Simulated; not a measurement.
# What other settings do to the phonons of VSe2 monolayer (1T), part 2 of 2

Aim: a phonon run on VSe2 monolayer (1T) at the usual settings, then tests of other inputs against it.

DFT PBEsol, scalar-relativistic, plane waves, PAW.

So far, highest frequency on the path or at a solved wavevector (cm⁻¹): step 3 (response at finite wavevector) 367.

### Step 4. Test: looser force threshold

The change under test: looser force threshold. Small displacements give small forces, which a loose threshold can swamp. Against the base run the input also has finite displacements, to which this key belongs, in place of linear response, in the unit cell, a 18×18×1 k mesh and a cap on SCF iterations.

The input, input.yaml:

```yaml
crystal:
  lattice:
    - [3.2634690974, 0.0, 0.0]
    - [-1.6317345487, 2.8262471428, 0.0]
    - [0.0, 0.0, 29.9272]
  atoms:
    - { symbol: V, position: [0.0, 0.0, 0.3341441899], spin: 0.38 }
    - { symbol: Se, position: [0.3333333333, 0.6666666667, 0.3868875202] }
    - { symbol: Se, position: [0.6666666667, 0.3333333333, 0.2814008596] }
  periodic: [true, true, false]
kpoints:
  mp_grid: { grid: [18, 18, 1] }
hamiltonian:
  xc: pbesol
scf:
  occupations: { method: gaussian, width: 0.15 }
  max_iter: 100
output:
  eigenvalues: true
magnetization:
  spin_polarized: true
phonons:
  method: fd
  supercell: [1, 1, 1]
  dr2_threshold: 0.0001
  amplitude: 0.002
```

Launch:

```bash
$ dft run input.yaml --threads 8 --pin off --max-ram 14336MiB --backend cpu --events-out ev --progress --plain --runs-dir out
```

Numbers of over 12 decimals in the logs are rounded to 6 here.

Output:

```text
Warning: phonons.dr2_threshold = 1e-4 eV is looser than this run's default, which is 1e-7 eV or tighter. The error in the forces grows as the threshold's square root, so leave the key out unless less accurate forces are enough
[...]
Crystal: 3 atoms, lattice volume = 276.030 Å³
Basis set: ecut = 420 eV, 5513 PW (Γ), exchange–correlation on 48×48×432 points (8 copies of the dense FFT grid, shifted against one another)
Bands: 28, of which v1, the nominal top of the filled ones, is band 23 counted from 1 (22 counted from 0)
Symmetry: 12 space group operations
[...]
k-points: 37 of 324
[...]
Starting moments: Σ|m| = 0.38 μB on 1 of 3 sites
[...]
SCF 1 converged in 11 iterations: F = -13735.824591 eV  dr2 = 1.59e-10
[...]
SCF iter   2: F=-13735.824591 eV  HF=-13735.824591 eV  |F-HF|=7.68e-9  |Δ(HF+E_count)|=   1.11e-6  Δρ=7.01e-7 (↑6.62e-7 ↓7.01e-7)  dr2=1.26e-8  dr2_m=1.18e-11  M=0.379 μB ∫|m|=0.483 μB  ethr=1.36e-11  ⟨swp⟩=8.3  Hψ=13557  notcnv=0
SCF 2 converged in 2 iterations: F = -13735.824591 eV  dr2 = 1.26e-8
Symmetry: 2 space group operations
k-points: 91 of 324 (time reversal used)
[...]
SCF iter   2: F=-13735.824578 eV  HF=-13735.824579 eV  |F-HF|=1.04e-6  |Δ(HF+E_count)|=   1.76e-6  Δρ=1.97e-5 (↑1.97e-5 ↓1.88e-5)  dr2=2.52e-6  dr2_m=3.15e-9  M=0.379 μB ∫|m|=0.483 μB  ethr=1.22e-8  ⟨swp⟩=7.0  Hψ=21678  notcnv=0
SCF 3 converged in 2 iterations: F = -13735.824578 eV  dr2 = 2.52e-6
Symmetry: 6 space group operations
k-points: 37 of 324 (time reversal used)
[...]
SCF iter   2: F=-13735.824542 eV  HF=-13735.824554 eV  |F-HF|=1.22e-5  |Δ(HF+E_count)|=   4.84e-6  Δρ=2.74e-5 (↑2.74e-5 ↓2.37e-5)  dr2=1.44e-5  dr2_m=3.59e-8  M=0.379 μB ∫|m|=0.483 μB  ethr=8.03e-8  ⟨swp⟩=7.1  Hψ=9414  notcnv=0
SCF 4 converged in 2 iterations: F = -13735.824542 eV  dr2 = 1.44e-5
[...]
SCF iter   2: F=-13735.824549 eV  HF=-13735.824553 eV  |F-HF|=3.66e-6  |Δ(HF+E_count)|=   1.44e-6  Δρ=1.77e-5 (↑1.77e-5 ↓1.50e-5)  dr2=5.01e-6  dr2_m=2.14e-8  M=0.379 μB ∫|m|=0.483 μB  ethr=3.22e-8  ⟨swp⟩=7.1  Hψ=8219  notcnv=0
SCF 5 converged in 2 iterations: F = -13735.824549 eV  dr2 = 5.01e-6
[...]
SCF iter   2: F=-13735.824576 eV  HF=-13735.824577 eV  |F-HF|=7.94e-7  |Δ(HF+E_count)|=   7.90e-7  Δρ=1.27e-5 (↑1.22e-5 ↓1.27e-5)  dr2=1.67e-6  dr2_m=2.24e-8  M=0.379 μB ∫|m|=0.484 μB  ethr=1.11e-8  ⟨swp⟩=6.9  Hψ=21981  notcnv=0
SCF 6 converged in 2 iterations: F = -13735.824576 eV  dr2 = 1.67e-6
[...]
SCF iter   2: F=-13735.824577 eV  HF=-13735.824577 eV  |F-HF|=4.17e-8  |Δ(HF+E_count)|=   2.43e-7  Δρ=8.44e-6 (↑8.09e-6 ↓8.44e-6)  dr2=6.44e-7  dr2_m=1.40e-8  M=0.379 μB ∫|m|=0.483 μB  ethr=4.35e-9  ⟨swp⟩=6.3  Hψ=18867  notcnv=0
SCF 7 converged in 2 iterations: F = -13735.824577 eV  dr2 = 6.44e-7
WARN: the harmonic batch's force constants are those of the typed 0.002 Å and are not confirmed by those of another step (scf.occupations.method, Limitations): at a shorter step the SCFs' stop would leave too much of the work: a tighter phonons.dr2_threshold lets one be taken
SCF converged after 2 iterations
Magnetization: 0.3786 μB (22.6893 up, 22.3107 down)
Absolute magnetization: 0.4817 μB (∫|ρ↑−ρ↓|, with the PAW one-centre terms)
[...]
Per-site moments (μB) at R_I (Å): [(0.348700, 1.013912), (-0.016143, 1.013912), (-0.016143, 1.013912)]
Free energy (F): -13735.824591 eV
[...]
Internal energy: -13735.803493 eV  (E = F + TS)
E sigma→0 (E₀):  -13735.814042 eV
Entropy (-TS):   -0.021098 eV (-7.033 meV/atom)
Fermi energy:    -5.008840 eV
[...]
--- Forces (eV/Å), atoms counted from 1 ---
  atom   1  V      0.00000000     0.00000000     0.00000000
  atom   2  Se     0.00000000     0.00000000    -0.00001042
  atom   3  Se    -0.00000000    -0.00000000     0.00001042
  max |Σ_I F_I| component: 2.10e-30 eV/Å
--- Band table (eV; the first three rows and the last of 74) ---
  k-point 0 ↑: bands = [... 19 lower, -7.2512, -5.2231, -5.2090, -5.2090, -3.8601, -3.8601, -1.4549, -1.4549, ... 1 higher]
  k-point 1 ↑: bands = [... 19 lower, -6.9265, -5.3798, -5.3010, -5.2259, -3.9670, -3.8090, -1.7174 (-1.7174°), -1.5076, ... 1 higher]
  k-point 2 ↑: bands = [... 19 lower, -6.6929, -5.9131, -5.5140, -5.2523, -4.1080, -3.7182, -2.2592, -1.6327, ... 1 higher]
  k-point 36 ↓: bands = [... 19 lower, -8.4985, -7.7490, -7.7490, -3.9268, -3.9268, -3.8427, -2.3093, -2.3093, ... 1 higher]
  ° read free of the cell's end (the report's vacuum.weakly_bound_levels)
--- Phonons: 5 displaced members + reference (amplitude 0.002 Å, Σ member SCF iterations 10) ---
  symmetry images taken by strict's conditions (phonons.symmetry_images: auto; settled by no image being taken that strict refuses)
  ASR residual: 1.185e0 → 0.000e0 eV/Å²; symmetrization residual: 2.487e-2 eV/Å²
  largest component of a force at the reference: 1.0e-5 eV/Å
  ASR residual per site (eV/Å²): 1.19e0 4.17e-2 4.17e-2
  Γ frequencies (cm⁻¹): 0.00 0.00 0.00 142.78 142.78 205.93 205.93 209.08 366.20
[...]
```

Wall time 31 s (8 threads of Arm Neoverse V2, shared host); peak memory 1.6 GiB.

The run finished. A setting was moved off its sound value on purpose, so it serves as a test and not as the result.

The fault put into the input: a force threshold too loose for the displacement.

### Step 5. Test: coarser exchange-correlation grid

The change under test: coarser exchange-correlation grid. A coarse grid for exchange and correlation breaks translation symmetry slightly, which shows in the acoustic modes. Against the base run the input also has a 2×2×1 q mesh and a 18×18×1 k mesh.

input.yaml, the sections that differ from step 4:

```yaml
scf:
  occupations: { method: gaussian, width: 0.15 }
output:
  eigenvalues: true
  populations: true
phonons:
  method: dfpt
  qmesh: [2, 2, 1]
  temperatures: { t_max: 1000, t_step: 50 }
  qpath:
    path:
      - [0.0, 0.0, 0.0]
      - [0.5, 0.0, 0.0]
      - [0.33333333, 0.33333333, 0.0]
      - [0.0, 0.0, 0.0]
    npoints: 10
basis:
  xc_grid: 1
# crystal, kpoints, hamiltonian, magnetization: as in step 4
```

Output:

```text
Warning: crystal.symmetry: narrowed to the stabiliser of the run's FFT grids — unitary ops 12 → 6. A phonons.method: dfpt run fills in the rows of the dynamical matrix that it does not solve by its symmetry operations, which is exact only for operations that map its FFT grids onto themselves: filled in by any other, the frequencies could depend on the order in which like atoms are typed, or, by more than the grids' own error, on where the crystal sits among the grids' points. Excluded: 6 operations. The run can therefore solve more perturbations, solve them on more k-points, or both, and cost more. [rest of the remark cut]
Engine: dft, aarch64-unknown-linux-gnu
Pseudopotentials: kind: paw
Pseudopotential: V, paw, valence charge 13, recommended cutoff 420 eV (normal), V.paw
Pseudopotential: Se, paw, valence charge 16, recommended cutoff 420 eV (normal), Se.paw
Functional definition: PBEsol
  exchange = pbesol_x
  correlation = pbesol_c
Crystal: 3 atoms, lattice volume = 276.030 Å³
Basis set: ecut = 420 eV, 5513 PW (Γ)
Bands: 28, of which v1, the nominal top of the filled ones, is band 23 counted from 1 (22 counted from 0)
Symmetry: 12 space group operations
Space group: P-3m1 (ITA 164), of the structure as read, at distance tolerance 6.5e-5 Å
Magnetic group: BNS 164.85 (UNI 1315), of the structure as read, at distance tolerance 6.5e-5 Å
k-points: 37 of 324
Non-local potential: V, projectors of the file, l = 0: 3, l = 1: 2, l = 2: 3, l = 3: 1
Non-local potential: Se, projectors of the file, l = 0: 2, l = 1: 2, l = 2: 3, l = 3: 1
PAW form: soft (Blöchl's): semilocal exchange-correlation on the pseudo side does not see the compensation charge
PAW frozen core: V, regenerated for the run's functional, and the local potential with it (the file was generated under x = pbe(κ = 0.804, μ = 0.219515), c = pbe(β = 0.066725))
PAW frozen core: Se, regenerated for the run's functional, and the local potential with it (the file was generated under x = pbe(κ = 0.804, μ = 0.219515), c = pbe(β = 0.066725))
PAW one-centre angular grid: V, 590 points (default); XC on 64 Gauss nodes
PAW one-centre angular grid: Se, 590 points (default); XC on 64 Gauss nodes
Initial density: superposition of atomic densities (neutral atoms: chi_scale 0, normalization atom)
Starting moments: Σ|m| = 0.38 μB on 1 of 3 sites
Initial wavefunctions: pseudopotential atomic-orbital guess
Functional: x = pbesol(κ = 0.804, μ = 0.123457), c = pbesol(β = 0.046)
SCF 1 converged in 11 iterations: F = -13735.824566 eV  dr2 = 6.59e-11
[...]
a single point of the input's cell can leave the moments in the input for a lower state (scf.lower_state_search): this run first made a single point of its cell. This run's own SCFs start from the density of the state that the single point found, with the moments in the input. The single point stayed on the moments in the input.
k-points: 37 of 324 (irreducible under 6 space group operations, time reversal used)
[...]
Stability of the state it starts from, as read at its close in the collinear treatment: not read negative (Ritz values of 1 − χ₀K, real part plus size of imaginary part, from 0.43 to 0.45, by its mixing steps under the symmetry group of the SCF that read it); its run was given moments
Starting moments: Σ|m| = 0.38 μB on 1 of 3 sites; this step starts from the density that it was given
[...]
eigensolver tolerance schedule: the retry pair's looser diagonalisation over-reported the residual by 28350.73 of it (diagonalisation noise at an unbounded share of the residual, at the tolerance the schedule requests for it); recorded, not acted on — ethr = c·dr2/N_el stays at c = 1.0e-1
[...]
spin=Collinear: LDOS preconditioning applied to the charge; magnetization (m = ρ↑ − ρ↓) channel mixes plain (no charge-response kernel on spin).
[...]
SCF 2 converged in 6 iterations: F = -13735.824566 eV  dr2 = 2.49e-12
phonons: the bands overlap, so this run is a metal and interpolates without the dipole-dipole term. If the crystal is really an insulator or semiconductor, its LO-TO splitting is missing
NSCF: frozen V_eff on 37 k-points
WARN: eigensolver did not converge (σ=↑ k=0): 1 band(s) unlocked after 2 eigensolves, warm-restarted (20 sweeps on the last) at ethr=1.24e-12 eV (storage-precision floor; scheduled 1.00e-12 eV) (lowest unlocked band 27, counted from 0; max residual 2.31e-5 eV among the unlocked bands, 2.31e-5 eV over every band; other slots of this pass that fall short are told together in one closing line; warning suppressed until the next SCF loop or pass starts)
WARN: eigensolver did not converge in 60 slots of this pass, the one above among them; of largest residual over every band (σ=↑ k=26): 1 band(s) unlocked (lowest unlocked band 27, counted from 0; max residual 3.63e-3 eV among the unlocked bands, 3.63e-3 eV over every band); of lowest unlocked band (σ=↑ k=0): band 27
NSCF: frozen V_eff on 91 k-points
DFPT response loops at q = (0, 0, 0) (fractional): preconditioner auto → none (partly filled bands, converged f_vac=0.770); β = 0.30; Broyden in place of MSR1
NSCF: frozen V_eff on 182 k-points
DFPT response loops at q = (0, -0.5, 0) (fractional): mixed as the last ones told, above
```

The job ended after 4 min (8 threads; peak memory 4.7 GiB).

The run was cut off at the time limit after its SCF cycle had converged; no result of it is taken.

The program's message: “Warning: render”

### Step 6. Test: listed wavevectors

The change under test: listed wavevectors. Wavevectors can be solved one by one, with no interpolation. Against the base run the input also has a 18×18×1 k mesh.

Changes to input.yaml since step 5:

```diff
@@ -23,12 +23,2 @@
   method: dfpt
-  qmesh: [2, 2, 1]
-  temperatures: { t_max: 1000, t_step: 50 }
-  qpath:
-    path:
-      - [0.0, 0.0, 0.0]
-      - [0.5, 0.0, 0.0]
-      - [0.33333333, 0.33333333, 0.0]
-      - [0.0, 0.0, 0.0]
-    npoints: 10
-basis:
-  xc_grid: 1
+  qpoints: [[0.5, 0, 0], [0.5, 0.5, 0], [0.25, 0, 0]]
```

Output:

```text
Warning: the 18x18x1 k mesh does not hold 1 of the 3 requested q, among them q = (0.25, 0, 0) of phonons.qpoints (the mesh's divisions times q: (4.5, 0, 0)), which it misses, and the deck smears. If the converged state has partly filled bands (fractional occupations, or a band filled at one k or k + q and empty at another: a metal; a gapped crystal whose smearing reaches a band edge, as Fermi-Dirac does for a gap under about twenty widths; or one whose k mesh leaves the Fermi level beyond a band edge at some k + q) the run will refuse this, after the SCF or at the pair pass of the first q whose k + q partners show such bands. [rest of the remark cut]
Warning: the 18x18x1 k mesh does not hold 1 of the 3 requested q, among them q = (0.25, 0, 0) of phonons.qpoints (the mesh's divisions times q: (4.5, 0, 0)), which it misses. Where each spin channel of the converged state fills one whole number of bands, its own, at every k and k + q (a gapped crystal under scf.occupations.method: fixed, without spin polarisation, is such a state), the run solves such a q all the sam [...]
Warning: crystal.symmetry: narrowed to the stabiliser of the run's FFT grids — unitary ops 12 → 6. A phonons.method: dfpt run fills in the rows of the dynamical matrix that it does not solve by its symmetry operations, which is exact only for operations that map its FFT grids onto themselves: filled in by any other, the frequencies could depend on the order in which like atoms are typed, or, by more than the grids' own error, on where the crystal sits among the grids' points. Excluded: 6 operations. The run can therefore solve more perturbations, solve them on more k-points, or both, and cost more. [rest of the remark cut]
Engine: dft, aarch64-unknown-linux-gnu
Pseudopotentials: kind: paw
Pseudopotential: V, paw, valence charge 13, recommended cutoff 420 eV (normal), V.paw
Pseudopotential: Se, paw, valence charge 16, recommended cutoff 420 eV (normal), Se.paw
Functional definition: PBEsol
  exchange = pbesol_x
  correlation = pbesol_c
Crystal: 3 atoms, lattice volume = 276.030 Å³
Basis set: ecut = 420 eV (smoothed over ±3.0 %; plane waves to 437.0 eV, density to 1747.9 eV), 5779 PW (Γ), exchange–correlation on 48×48×432 points (8 copies of the dense FFT grid, shifted against one another)
Bands: 28, of which v1, the nominal top of the filled ones, is band 23 counted from 1 (22 counted from 0)
Symmetry: 12 space group operations
Space group: P-3m1 (ITA 164), of the structure as read, at distance tolerance 6.5e-5 Å
Magnetic group: BNS 164.85 (UNI 1315), of the structure as read, at distance tolerance 6.5e-5 Å
k-points: 37 of 324
Non-local potential: V, projectors of the file, l = 0: 3, l = 1: 2, l = 2: 3, l = 3: 1
[...]
Starting moments: Σ|m| = 0.38 μB on 1 of 3 sites; this step starts from the density that it was given
[...]
eigensolver tolerance schedule: the retry pair's looser diagonalisation over-reported the residual by 23985.25 of it (diagonalisation noise at an unbounded share of the residual, at the tolerance the schedule requests for it); recorded, not acted on — ethr = c·dr2/N_el stays at c = 1.0e-1
[...]
spin=Collinear: LDOS preconditioning applied to the charge; magnetization (m = ρ↑ − ρ↓) channel mixes plain (no charge-response kernel on spin).
[...]
SCF 2 converged in 8 iterations: F = -13735.824585 eV  dr2 = 9.08e-12
DFPT response loops at Γ: preconditioner auto → none (partly filled bands, converged f_vac=0.769); β = 0.30; Broyden in place of MSR1
Step failed. What follows is not a result of the run: it is the report of the last solve that finished, which converged after 8 SCF iterations.
Magnetization: 0.3786 μB (22.6893 up, 22.3107 down)
Absolute magnetization: 0.4817 μB (∫|ρ↑−ρ↓|, with the PAW one-centre terms)
Spin contamination: 0.0072 ħ² per cell (⟨S²⟩ above its minimum at these occupations)
Per-site moments (μB) at R_I (Å): [(0.348701, 1.013912), (-0.016144, 1.013912), (-0.016144, 1.013912)]
Free energy (F): -13735.824585 eV
Harris-Foulkes:  -13735.824585 eV  (|F-HF|=2.36e-11)
Internal energy: -13735.803487 eV  (E = F + TS)
E sigma→0 (E₀):  -13735.814036 eV
Entropy (-TS):   -0.021098 eV (-7.033 meV/atom)
Fermi energy:    -5.008747 eV
--- Per-component energies (eV) ---
  E_band       = -1628.164186
  E_kinetic    = 574.591779
  E_local      = -121907.195945  (includes V_loc(G=0)·N_el)
  E_nonlocal   = -1229.193848
  E_hartree    = 60528.656521
  E_xc         = -336.940305
  E_vxc        = -362.030014  (∫ρ·V_xc dr)
  E_paw        = -4822.024451  (= ΣΔE_a)
  E_vpaw       = 238.351811  (= ΣTr[D̂ρ^β])
  E_aug_tail   = -0.000869  (compensation charges beyond the density's cutoff)
  E_ewald      = 53454.137051
  E_core_change = 2.166580  (= ΣΔE_core)
  E_smearing   = -0.021098  (= −TS)
  E_closure    = 0.000000  (closes the sum)
  Σ components = -13735.824585   (vs F -13735.824585, Δ=0.00e0)
--- Band table (eV; the first three rows and the last of 182) ---
  k-point 0 ↑: bands = [... 19 lower, -7.2511, -5.2230, -5.2089, -5.2089, -3.8600, -3.8600, -1.4548, -1.4548, ... 1 higher]
  k-point 1 ↑: bands = [... 19 lower, -6.9264, -5.3797, -5.3009, -5.2258, -3.9669, -3.8089, -1.7173 (-1.7172°), -1.5076, ... 1 higher]
  k-point 2 ↑: bands = [... 19 lower, -6.6928, -5.9130, -5.5139, -5.2523, -4.1079, -3.7181, -2.2591, -1.6326, ... 1 higher]
  k-point 90 ↓: bands = [... 19 lower, -8.1036, -8.0302, -7.3181, -4.3339, -4.0455, -3.4946, -2.9234, -1.6506, ... 1 higher]
  ° read free of the cell's end (the report's vacuum.weakly_bound_levels)
End of that report.
Error: the 18x18x1 k mesh cannot serve 1 of the 3 requested q, among them q = (0.25, 0, 0) of phonons.qpoints (the mesh's divisions times q: (4.5, 0, 0)), which it misses, and this state has partly filled bands (fractional occupations, or a band filled at one k or k + q and empty at another: a metal; a gapped crystal whose smearing reaches a band edge, as Fermi-Dirac does for a gap under about twenty widths; or one w [...]
```

The job ended after 21 s (8 threads; peak memory 2.1 GiB).

The run ended with an error after its SCF cycle had converged; no result of it is taken.

The program's message: “the 18x18x1 k mesh cannot serve 1 of the 3 requested q, among them q = (0.25, 0, 0) of phonons.qpoints (the mesh's divisions times q: (4.5, 0, 0)), which it misses, and this state has partly filled ba …”

### Step 7. What came out

```json
{
  "highest optical mode at the zone centre (no LO-TO term), base": "367 cm⁻¹",
  "lowest optical zone-centre mode, base": "144 cm⁻¹"
}
```

With finite displacements and looser force threshold in place of linear response, the modes at Γ move by up to 6.5 cm⁻¹, and the result is not to be trusted. With coarser exchange-correlation grid the run was stopped at its time limit after 240 s, which says nothing on the setting. With listed wavevectors the run ended with an error. The ferromagnetic order comes from parallel starting moments and need not be the ground state. With no gap, or one that is small against the smearing, the frequencies hang on the k mesh and the smearing, most of all near Kohn anomalies. In a sheet or slab the interpolated bending branch near Γ is rough, since the rotational sum rule isn't imposed. A phonon run warned that its eigensolver left some bands unconverged in a pass. The starting cell was built on a prototype and not taken from a measurement. These are harmonic frequencies at zero temperature: anharmonic shifts, linewidths and thermal expansion are left out.

[Logs are printed without paths, hosts, clocks, repeated set-up lines and the standing remarks that a program may print on its own settings, such as how far it seeks lower states.]

[Hosts, paths, dates, database ids (printed as entryN), source tags and the programs' standing remarks are cut or masked in the printed files.]
